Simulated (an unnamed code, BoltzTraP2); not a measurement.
# Band extrema and thermoelectric coefficients of Cu3SF (invented, antiperovskite type), part 2 of 3

Aim: where do the bands of Cu3SF (invented, antiperovskite type) have their extrema, how heavy are electrons and holes, and what Seebeck coefficient follows?

unnamed code; DFT PBEsol, scalar-relativistic, plane waves, PAW.

So far, gap on the ground-state mesh (eV): step 2 (a first look on a coarse mesh) 0.205; step 3 (relaxing cell and atoms) 1.63.

## Step 4: Relaxing the structure

Band edges move by tens of meV for each per cent of volume, so cell and ions are relaxed before anything is read from the bands.

Input file input.yaml:

```yaml
crystal:
  lattice:
    - [4.2451901856, 0.0, 0.0]
    - [0.0, 4.2451901856, 0.0]
    - [0.0, 0.0, 4.2451901856]
  atoms:
    - { symbol: F, position: [0.0, 0.0, 0.0] }
    - { symbol: S, position: [0.5, 0.5, 0.5] }
    - { symbol: Cu, position: [0.5, 0.5, 0.0] }
    - { symbol: Cu, position: [0.5, 0.0, 0.5] }
    - { symbol: Cu, position: [0.0, 0.5, 0.5] }
kpoints:
  mp_grid: { grid: [6, 6, 6] }
hamiltonian:
  xc: pbesol
scf:
  occupations: { method: gaussian, width: 0.02 }
output:
  forces: true
  stress: true
  eigenvalues: true
  write_density: true
  write_potential: true
  elf: true
  volumetric_format: npy
relax:
  adjacent_minimum: "off"
  f_tol: 0.005
  max_steps: 80
  cell: { stress_tol: 0.05 }
```

Launch:

```
> dft run input.yaml --threads 4 --pin off --max-ram 9216MiB --backend cpu --events-out ev --progress --plain --runs-dir out
```

Numbers of over 12 decimals in the logs are rounded to 6 here.

What it wrote:

```text
[...]
Crystal: 5 atoms, lattice volume = 76.505 Å³
Basis set: ecut = 420 eV, 1503 PW (Γ), exchange–correlation on 60×60×60 points (8 copies of the dense FFT grid, shifted against one another)
Bands: 42, of which v1, the nominal top of the filled ones, is band 35 counted from 1 (34 counted from 0)
Symmetry: 48 space group operations
[...]
k-points: 20 of 216
[...]
SCF iter   1: F=—  HF=-21449.924411 eV  |F-HF|=—  |Δ(HF+E_count)|=         —  Δρ=1.46e-2  dr2=1.26e-1  ethr=1.77e-3  ⟨swp⟩=6.5  Hψ=3366  notcnv=0
[...]
SCF iter   9: F=-21449.892102 eV  HF=-21449.892102 eV  |F-HF|=2.65e-8  |Δ(HF+E_count)|=   2.03e-8  Δρ=5.15e-6  dr2=2.07e-8  ethr=1.43e-10  ⟨swp⟩=11.4  Hψ=5212  notcnv=0
SCF 1 converged in 9 iterations: F = -21449.892102 eV  dr2 = 2.07e-8
[...]
relax step   1: F+E_penalty+E_count = -21449.89210239 eV  Δ(F+E_penalty+E_count) = +0.000e0 eV  max|allowed force component| = 5.835e-29 eV/Å  Δτ_max = 0.0000 Å  P = -0.564 GPa  Ω = 76.505 Å³  (9 SCF iters, dr2 threshold 1.00e-7 eV, accepted)
Crystal: 5 atoms, lattice volume = 76.220 Å³
[...]
SCF iter   6: F=-21449.893243 eV  HF=-21449.893243 eV  |F-HF|=1.26e-8  |Δ(HF+E_count)|=   1.12e-6  Δρ=1.09e-5  dr2=9.81e-8  ethr=7.14e-10  ⟨swp⟩=6.8  Hψ=5468  notcnv=0
SCF 2 converged in 6 iterations: F = -21449.893243 eV  dr2 = 9.81e-8
relax step   2: F+E_penalty+E_count = -21449.89324343 eV  Δ(F+E_penalty+E_count) = -1.141e-3 eV  max|allowed force component| = 3.005e-29 eV/Å  Δτ_max = 0.0000 Å  P = -0.227 GPa  Ω = 76.220 Å³  energy of the carried Pulay correction = +4.359e-4 eV  (6 SCF iters, dr2 threshold 5.00e-7 eV, accepted)
Crystal: 5 atoms, lattice volume = 76.028 Å³
[...]
SCF iter   6: F=-21449.893671 eV  HF=-21449.893671 eV  |F-HF|=5.11e-9  |Δ(HF+E_count)|=   5.23e-7  Δρ=7.16e-6  dr2=4.42e-8  ethr=1.84e-10  ⟨swp⟩=6.6  Hψ=5403  notcnv=0
SCF 3 converged in 6 iterations: F = -21449.893671 eV  dr2 = 4.42e-8
[...]
relax step   3: F+E_penalty+E_count = -21449.89367071 eV  Δ(F+E_penalty+E_count) = -4.273e-4 eV  max|allowed force component| = 1.427e-28 eV/Å  Δτ_max = 0.0000 Å  P = +0.003 GPa  Ω = 76.028 Å³  energy of the carried Pulay correction = +7.290e-4 eV  (6 SCF iters, dr2 threshold 1.29e-7 eV, accepted)
[...]
SCF iter   7: F=-21449.892803 eV  HF=-21449.892803 eV  |F-HF|=3.64e-12  |Δ(HF+E_count)|=  1.82e-11  Δρ=1.92e-7  dr2=3.62e-11  ethr=1.00e-12  ⟨swp⟩=4.3  Hψ=3943  notcnv=0
SCF 4 converged in 7 iterations: F = -21449.892803 eV  dr2 = 3.62e-11
relax step   4: F+E_penalty+E_count = -21449.89280348 eV  Δ(F+E_penalty+E_count) = +8.672e-4 eV  max|allowed force component| = 6.069e-29 eV/Å  Δτ_max = 0.0000 Å  P = -0.009 GPa  Ω = 76.028 Å³  stress off target by 8.65e-3 GPa  SCF on the basis re-selected at this cell (its energy is not comparable with the rows above)  (7 SCF iters)
[...]
SCF converged after 7 iterations
Free energy (F): -21449.892803 eV
[...]
Internal energy: -21449.892803 eV  (E = F + TS)
E sigma→0 (E₀):  -21449.892803 eV
Fermi energy:    9.165495 eV
[...]
--- Stress (GPa, compression-positive) ---
       -0.008646      -0.000000       0.000000
       -0.000000      -0.008646       0.000000
        0.000000       0.000000      -0.008646
  P = ⅓ Tr σ = -0.0086 GPa (-0.086 kbar)
--- Band table (eV; the first three rows and the last of 20) ---
  k-point 0: bands = [... 31 lower, 7.0285, 7.0285, 7.0285, 7.2896, 10.5296, 11.4575, 11.4575, 16.9893, ... 3 higher]
  k-point 1: bands = [... 31 lower, 7.0621, 7.0900, 7.0900, 7.2482, 10.8332, 11.5452, 11.8671, 16.3394, ... 3 higher]
  k-point 2: bands = [... 31 lower, 7.2102, 7.2556, 7.2556, 7.2737, 11.0262, 11.7695, 13.2680, 15.2242, ... 3 higher]
  k-point 19: bands = [... 31 lower, 7.1436, 8.3564, 8.3564, 8.3564, 11.2306, 11.2306, 11.2306, 17.0220, ... 3 higher]
--- Relaxed structure (3 steps of the walk, 3 accepted, 1 SCFs on fresh bases) ---
[...]
cell:  # Å, volume = 76.0283 Å³
    - [4.236348, 0, 0]
    - [0, 4.236348, 0.0]
    - [0, 0.0, 4.236348]
  atoms:
    - { symbol: F, position: [0, 0, 0] }
    - { symbol: S, position: [0.500000, 0.500000, 0.500000] }
    - { symbol: Cu, position: [0.500000, 0.500000, 0] }
    - { symbol: Cu, position: [0.500000, 0, 0.500000] }
    - { symbol: Cu, position: [0, 0.500000, 0.500000] }
```

The job ended after 3.6 s (4 threads of Intel Xeon Platinum 8488C (Sapphire Rapids), shared host; peak memory 0.51 GiB).

Step by step:

```csv
step,energy less that of the first step (eV),largest force component (eV/Å),pressure (GPa),volume (Å³)
1,0.0000,0.0000,-0.56,76.51
2,-0.0011,0.0000,-0.23,76.22
3,-0.0016,0.0000,0.00,76.03
4*,-0.0007,0.0000,-0.01,76.03
```

Relaxation steps marked * repeat the geometry before them on a plane-wave basis chosen anew for their cell, so energy and pressure can jump there.

Forces are held to the 48 operations that the run works with; a distortion that breaks them can't arise in this run.

```csv
"conventional cell, symmetrised",before,after,change
a (Å),4.245,4.236,-0.2 %
b (Å),4.245,4.236,-0.2 %
c (Å),4.245,4.236,-0.2 %
volume (Å³/atom),15.30,15.21,-0.6 %
```

Numbers from this step:

| Property | Result |
| --- | --- |
| free energy | -21449.8928 eV |
| pressure | -0.008646 GPa |
| energy per atom | -4289.9786 eV |
| volume per atom | 15.21 Å³ |
| gap on the ground-state mesh | 1.618 eV |
| direct gap on the ground-state mesh | 1.767 eV |

ELF in the ac plane at fractional y = 0.500, with atoms of S and Cu within 0.2 Å of it. It is the smooth field of the valence electrons, not physical close to the nuclei.

Ten even steps from '0' (0.03) to '9' (0.87), each cell a mean:
```
00011268521100
00011123211100
11111222221111
11124666653111
22137888885212
64138853686225
96238710386238
85138731586226
32137877886212
11125788874111
11112333332111
00011112111100
00011256421100
00011389621100
```
Columns run along a (4.2 Å), rows up along c (4.2 Å). Atoms in or near the plane, at fractional coordinates: S at (0.50, 0.50), Cu at (0.50, 0.00), Cu at (0.00, 0.50).

Electrostatic potential energy in the ac plane at fractional y = 0.500, with atoms of S and Cu within 0.2 Å of it. With pseudopotentials it is smooth inside the atoms' cores, unlike the true potential.

Ten even steps from '0' (-45 eV) to '9' (13 eV), each cell a mean:
```
99997200048999
99998521368999
99999866789999
88999877789988
35788643578864
01477322257730
00376234237610
00476323247620
13688532368852
67899866789987
99999877789999
99998643479999
99997300158999
99996100038999
```
Columns run along a (4.2 Å; values clipped at the 3rd and 97th percentile), rows up along c (4.2 Å). Atoms in or near the plane, at fractional coordinates: S at (0.50, 0.50), Cu at (0.50, 0.00), Cu at (0.00, 0.50).

Valence density in the ac plane at fractional y = 0.500, with atoms of S and Cu within 0.2 Å of it. It is the smooth field of the valence electrons, not physical close to the nuclei.

Ten steps, logarithmic in the rise over the least value, from '0' (0 e/Å³) to '9' (56 e/Å³), each cell a mean:
```
00001478731000
00000245410000
00000112110000
10000111110001
32101122211113
86211221221147
98312210121258
87311211221147
54211222211124
11000112110001
00000111100000
00000233210000
00001478620000
00001589831000
```
Columns run along a (4.2 Å), rows up along c (4.2 Å). Atoms in or near the plane, at fractional coordinates: S at (0.50, 0.50), Cu at (0.50, 0.00), Cu at (0.00, 0.50).

## Step 5: Tighter thresholds

The runs that follow take small differences, which need a base closer to rest than an ordinary relaxation gives.

Input file input.yaml:

```yaml
crystal:
  lattice:
    - [4.2363483726, 0.0, 0.0]
    - [0.0, 4.2363483726, 0.0]
    - [0.0, 0.0, 4.2363483726]
  atoms:
    - { symbol: F, position: [0.0, 0.0, 0.0] }
    - { symbol: S, position: [0.5, 0.5, 0.5] }
    - { symbol: Cu, position: [0.5, 0.5, 0.0] }
    - { symbol: Cu, position: [0.5, 0.0, 0.5] }
    - { symbol: Cu, position: [0.0, 0.5, 0.5] }
kpoints:
  mp_grid: { grid: [6, 6, 6] }
hamiltonian:
  xc: pbesol
scf:
  occupations: { method: fixed }
output:
  forces: true
  stress: true
  eigenvalues: true
relax:
  adjacent_minimum: "off"
  f_tol: 0.001
  max_steps: 60
  cell: { stress_tol: 0.01 }
```

What it wrote:

```text
[...]
Crystal: 5 atoms, lattice volume = 76.028 Å³
Basis set: ecut = 420 eV, 1503 PW (Γ), exchange–correlation on 60×60×60 points (8 copies of the dense FFT grid, shifted against one another)
Bands: 42, of which v1, the nominal top of the filled ones, is band 35 counted from 1 (34 counted from 0)
Symmetry: 48 space group operations
[...]
k-points: 20 of 216
[...]
--- Relaxed structure (1 steps of the walk, 1 accepted, 1 SCFs on fresh bases) ---
[...]
cell:  # Å, volume = 76.0283 Å³
    - [4.2363483726, 0.0, 0.0]
    - [0.0, 4.2363483726, 0.0]
    - [0.0, 0.0, 4.2363483726]
  atoms:
    - { symbol: F, position: [0.0, 0.0, 0.0] }
    - { symbol: S, position: [0.5, 0.5, 0.5] }
    - { symbol: Cu, position: [0.5, 0.5, 0.0] }
    - { symbol: Cu, position: [0.5, 0.0, 0.5] }
    - { symbol: Cu, position: [0.0, 0.5, 0.5] }
[key lines of the parts left out:]
SCF converged after 8 iterations
Free energy (F): -21449.892803 eV
Fermi energy:    8.356405 eV
P = ⅓ Tr σ = -0.0086 GPa (-0.086 kbar)
```

The job ended after 1.8 s (4 threads; peak memory 0.5 GiB; 6 s of CPU time).

Little changed from the start: no atom moved by 0.005 Å and no cell edge by 0.1 %.

Numbers from this step:

- pressure: -0.008643 GPa

## Step 6: Bands over the whole zone

A mesh of 12×12×12 points at fixed density shows where the extrema lie and feeds the interpolation.

input.yaml, the sections that differ from step 5:

```yaml
kpoints:
  mp_grid: { grid: [6, 6, 6] }
  band_path:
    path:
      - [[0.0, 0.0, 0.0], [0.0, 0.5, 0.0], [0.5, 0.5, 0.0], [0.0, 0.0, 0.0], [0.5, 0.5, 0.5], [0.0, 0.5, 0.0]]
      - [[0.5, 0.5, 0.5], [0.5, 0.5, 0.0]]
    npoints: 8
scf:
  occupations: { method: gaussian, width: 0.01 }
  n_extra_bands: 11
output:
  eigenvalues: true
  boltztrap: { nscf_kmesh: [12, 12, 12] }
checkpoint:
  read: start.run
  write: ck
  compress: false
  write_wavefunctions: false
  write_every: 100000
# crystal, hamiltonian: as in step 5
# relax: removed
```

What it wrote:

```text
Warning: checkpoint.read: basis.xc_grid differs: saved 2, current 1 (points along each axis for each point of the dense box; where the key is left out runs that use forces, runs that use the stress, dielectric runs by a finite field, finite-displacement phonons, runs of phonons.displacement_patterns under a GGA or a meta-GGA, phonons by method: dfpt, dielectric runs by the response, runs on support functions, runs on [...]
[...]
Crystal: 5 atoms, lattice volume = 76.028 Å³
Basis set: ecut = 420 eV, 1503 PW (Γ)
Bands: 46, of which v1, the nominal top of the filled ones, is band 35 counted from 1 (34 counted from 0)
Symmetry: 48 space group operations
[...]
k-points: 20 of 216
[...]
SCF iter   3: F=-21449.892853 eV  HF=-21449.892853 eV  |F-HF|=1.56e-10  |Δ(HF+E_count)|=  4.37e-11  Δρ=5.79e-7  dr2=1.69e-10  ethr=1.00e-12  ⟨swp⟩=1.0  Hψ=2274  notcnv=0
SCF 1 converged in 3 iterations: F = -21449.892853 eV  dr2 = 1.69e-10
[...]
NSCF: frozen V_eff on 50 k-points
[...]
SCF converged after 3 iterations
Free energy (F): -21449.892853 eV
[...]
Internal energy: -21449.892853 eV  (E = F + TS)
E sigma→0 (E₀):  -21449.892853 eV
Fermi energy:    9.165509 eV
[...]
--- Band table (eV; the first three rows and the last of 20) ---
  k-point 0: bands = [... 31 lower, 7.0285, 7.0285, 7.0285, 7.2896, 10.5296, 11.4575, 11.4575, 16.9893, ... 7 higher]
  k-point 1: bands = [... 31 lower, 7.0621, 7.0900, 7.0900, 7.2482, 10.8332, 11.5452, 11.8671, 16.3394, ... 7 higher]
  k-point 2: bands = [... 31 lower, 7.2102, 7.2556, 7.2556, 7.2737, 11.0262, 11.7695, 13.2680, 15.2242, ... 7 higher]
  k-point 19: bands = [... 31 lower, 7.1436, 8.3564, 8.3564, 8.3564, 11.2306, 11.2306, 11.2306, 17.0220, ... 7 higher]
```

Elapsed: 2.9 s, on 4 threads; peak memory 0.49 GiB; 11 s of CPU time.

Numbers from this step:

```yaml
free_energy: -21449.8929 eV
```

Electronic bands along the path, in eV, zero at the Fermi level of the run; v1 is the highest filled band, c1 the lowest empty one:

```csv
point,v4,v3,v2,v1,c1,c2,c3,c4
Γ,-2.14,-2.14,-2.14,-1.88,1.36,2.29,2.29,7.82
halfway,-2.03,-1.99,-1.99,-1.97,1.80,2.48,3.35,6.57
X,-1.85,-1.85,-1.85,-1.79,1.90,2.76,4.83,5.61
halfway,-1.80,-1.62,-1.52,-1.18,2.03,2.55,3.93,5.46
M,-1.73,-1.24,-0.96,-0.96,0.81,1.76,5.31,5.31
halfway,-1.92,-1.78,-1.75,-1.44,2.10,3.22,3.58,4.56
Γ,-2.14,-2.14,-2.14,-1.88,1.36,2.29,2.29,7.82
halfway,-1.99,-1.50,-1.28,-1.28,3.38,3.59,3.59,4.36
R,-2.02,-0.81,-0.81,-0.81,2.06,2.06,2.06,7.86
halfway,-1.94,-1.28,-1.10,-1.10,2.73,3.03,3.75,3.94
X,-1.85,-1.85,-1.85,-1.79,1.90,2.76,4.83,5.61
jump to R,-2.02,-0.81,-0.81,-0.81,2.06,2.06,2.06,7.86
halfway,-1.99,-0.98,-0.92,-0.92,1.46,3.22,3.22,3.78
M,-1.73,-1.24,-0.96,-0.96,0.81,1.76,5.31,5.31
```

On this path the gap is indirect, 1.62 eV, with the valence top at R and the conduction bottom at M. The least direct gap is 1.77 eV.

## Step 7: Effective masses

Central differences along 13 directions give the curvature at each extremum. Two step lengths are used, which the caption names.

input.yaml, the sections that differ from step 6:

```yaml
kpoints:
  mp_grid: { grid: [6, 6, 6] }
output:
  eigenvalues: true
  eigenstates:
    kpoints:
      - [0.0, -0.5, -0.5]
      - [0.005393886, -0.5, -0.5]
      - [0.0, -0.494606114, -0.5]
      - [0.0, -0.5, -0.494606114]
      - [0.003814054, -0.496185946, -0.5]
      - [0.003814054, -0.503814054, -0.5]
      - [0.003814054, -0.5, -0.496185946]
      - [0.003814054, -0.5, -0.503814054]
      [... 151 more points cut here ...]
# crystal, hamiltonian, scf, checkpoint: as in step 6
```

What it wrote:

```text
[...]
Crystal: 5 atoms, lattice volume = 76.028 Å³
Basis set: ecut = 420 eV, 1503 PW (Γ)
Bands: 46, of which v1, the nominal top of the filled ones, is band 35 counted from 1 (34 counted from 0)
Symmetry: 48 space group operations
[...]
k-points: 20 of 216
[...]
SCF iter   3: F=-21449.892853 eV  HF=-21449.892853 eV  |F-HF|=1.56e-10  |Δ(HF+E_count)|=  4.37e-11  Δρ=5.79e-7  dr2=1.69e-10  ethr=1.00e-12  ⟨swp⟩=1.0  Hψ=2274  notcnv=0
SCF 1 converged in 3 iterations: F = -21449.892853 eV  dr2 = 1.69e-10
[...]
SCF converged after 3 iterations
Free energy (F): -21449.892853 eV
[...]
Internal energy: -21449.892853 eV  (E = F + TS)
E sigma→0 (E₀):  -21449.892853 eV
Fermi energy:    9.165509 eV
[...]
--- Band table (eV; the first three rows and the last of 20) ---
  k-point 0: bands = [... 31 lower, 7.0285, 7.0285, 7.0285, 7.2896, 10.5296, 11.4575, 11.4575, 16.9893, ... 7 higher]
  k-point 1: bands = [... 31 lower, 7.0621, 7.0900, 7.0900, 7.2482, 10.8332, 11.5452, 11.8671, 16.3394, ... 7 higher]
  k-point 2: bands = [... 31 lower, 7.2102, 7.2556, 7.2556, 7.2737, 11.0262, 11.7695, 13.2680, 15.2242, ... 7 higher]
  k-point 19: bands = [... 31 lower, 7.1436, 8.3564, 8.3564, 8.3564, 11.2306, 11.2306, 11.2306, 17.0220, ... 7 higher]
```

Run time: 3.7 s. Hardware: 4 threads; peak memory 0.59 GiB.

Numbers from this step:

```yaml
gap: 1.618 eV
least_direct_gap_at_the_extrema: 1.767 eV
```

Principal masses from central differences at 0.008 and 0.03 1/Å; none where several bands meet, where no mass tensor could be fitted or where the gap at the point is too small for a parabola. Band extrema:

```csv
band,point,k1,k2,k3,valleys in the zone,degeneracy,E - E_VBM (eV),direct gap there (eV),m1 (m_e),m2 (m_e),m3 (m_e),DOS mass of one valley (m_e),conductivity mass (m_e),non-parabolicity (1/eV)
conduction,M,0,-0.5,-0.5,3,1,1.618,1.767,0.19,0.19,0.589,0.277,0.246,-
conduction,Γ,0,0,0,1,1,2.173,3.24,0.52,0.52,0.52,0.52,0.52,-
valence,R,-0.5,-0.5,-0.5,1,3,0,2.874,-,-,-,-,-,-
```

Cartesian directions of the cell. Directional masses, by row:

```csv
band,point,branch from the edge,offset from the edge (eV),m along 100 (m_e),m along 010 (m_e),m along 001 (m_e),m along 110 (m_e),m along 101 (m_e),m along 011 (m_e),m along 111 (m_e)
conduction,M,1,0,0.589,0.19,0.19,0.288,0.288,0.19,0.246
conduction,Γ,1,0,0.52,0.52,0.52,0.52,0.52,0.52,0.52
valence,R,1,0,2.85,2.85,2.85,4.96,4.96,4.96,3.83
valence,R,2,0,2.63,2.63,2.63,2.62,2.62,2.62,3.83
valence,R,3,0,2.63,2.63,2.63,1.89,1.89,1.89,1.69
```

Band alignment, in eV, zero at the valence-band maximum:

```csv
,energy (eV)
conduction M,1.62
conduction Γ,2.17
valence R,0.00
valence R,0.00
valence R,0.00
```

The refined gap is 1.618 eV, within a few meV of the value on the ground-state mesh. The valence top is threefold here, which spin–orbit coupling would split.

(Continued in part 3 of 3.)

[Launcher and loader lines and one remark on files are left out of these logs.]

[Logs are printed without paths, hosts, clocks, repeated set-up lines and the standing remarks that a program may print on its own settings, such as how far it seeks lower states.]

[Hosts, paths, dates, database ids (printed as entryN), source tags and the programs' standing remarks are cut or masked in the printed files.]
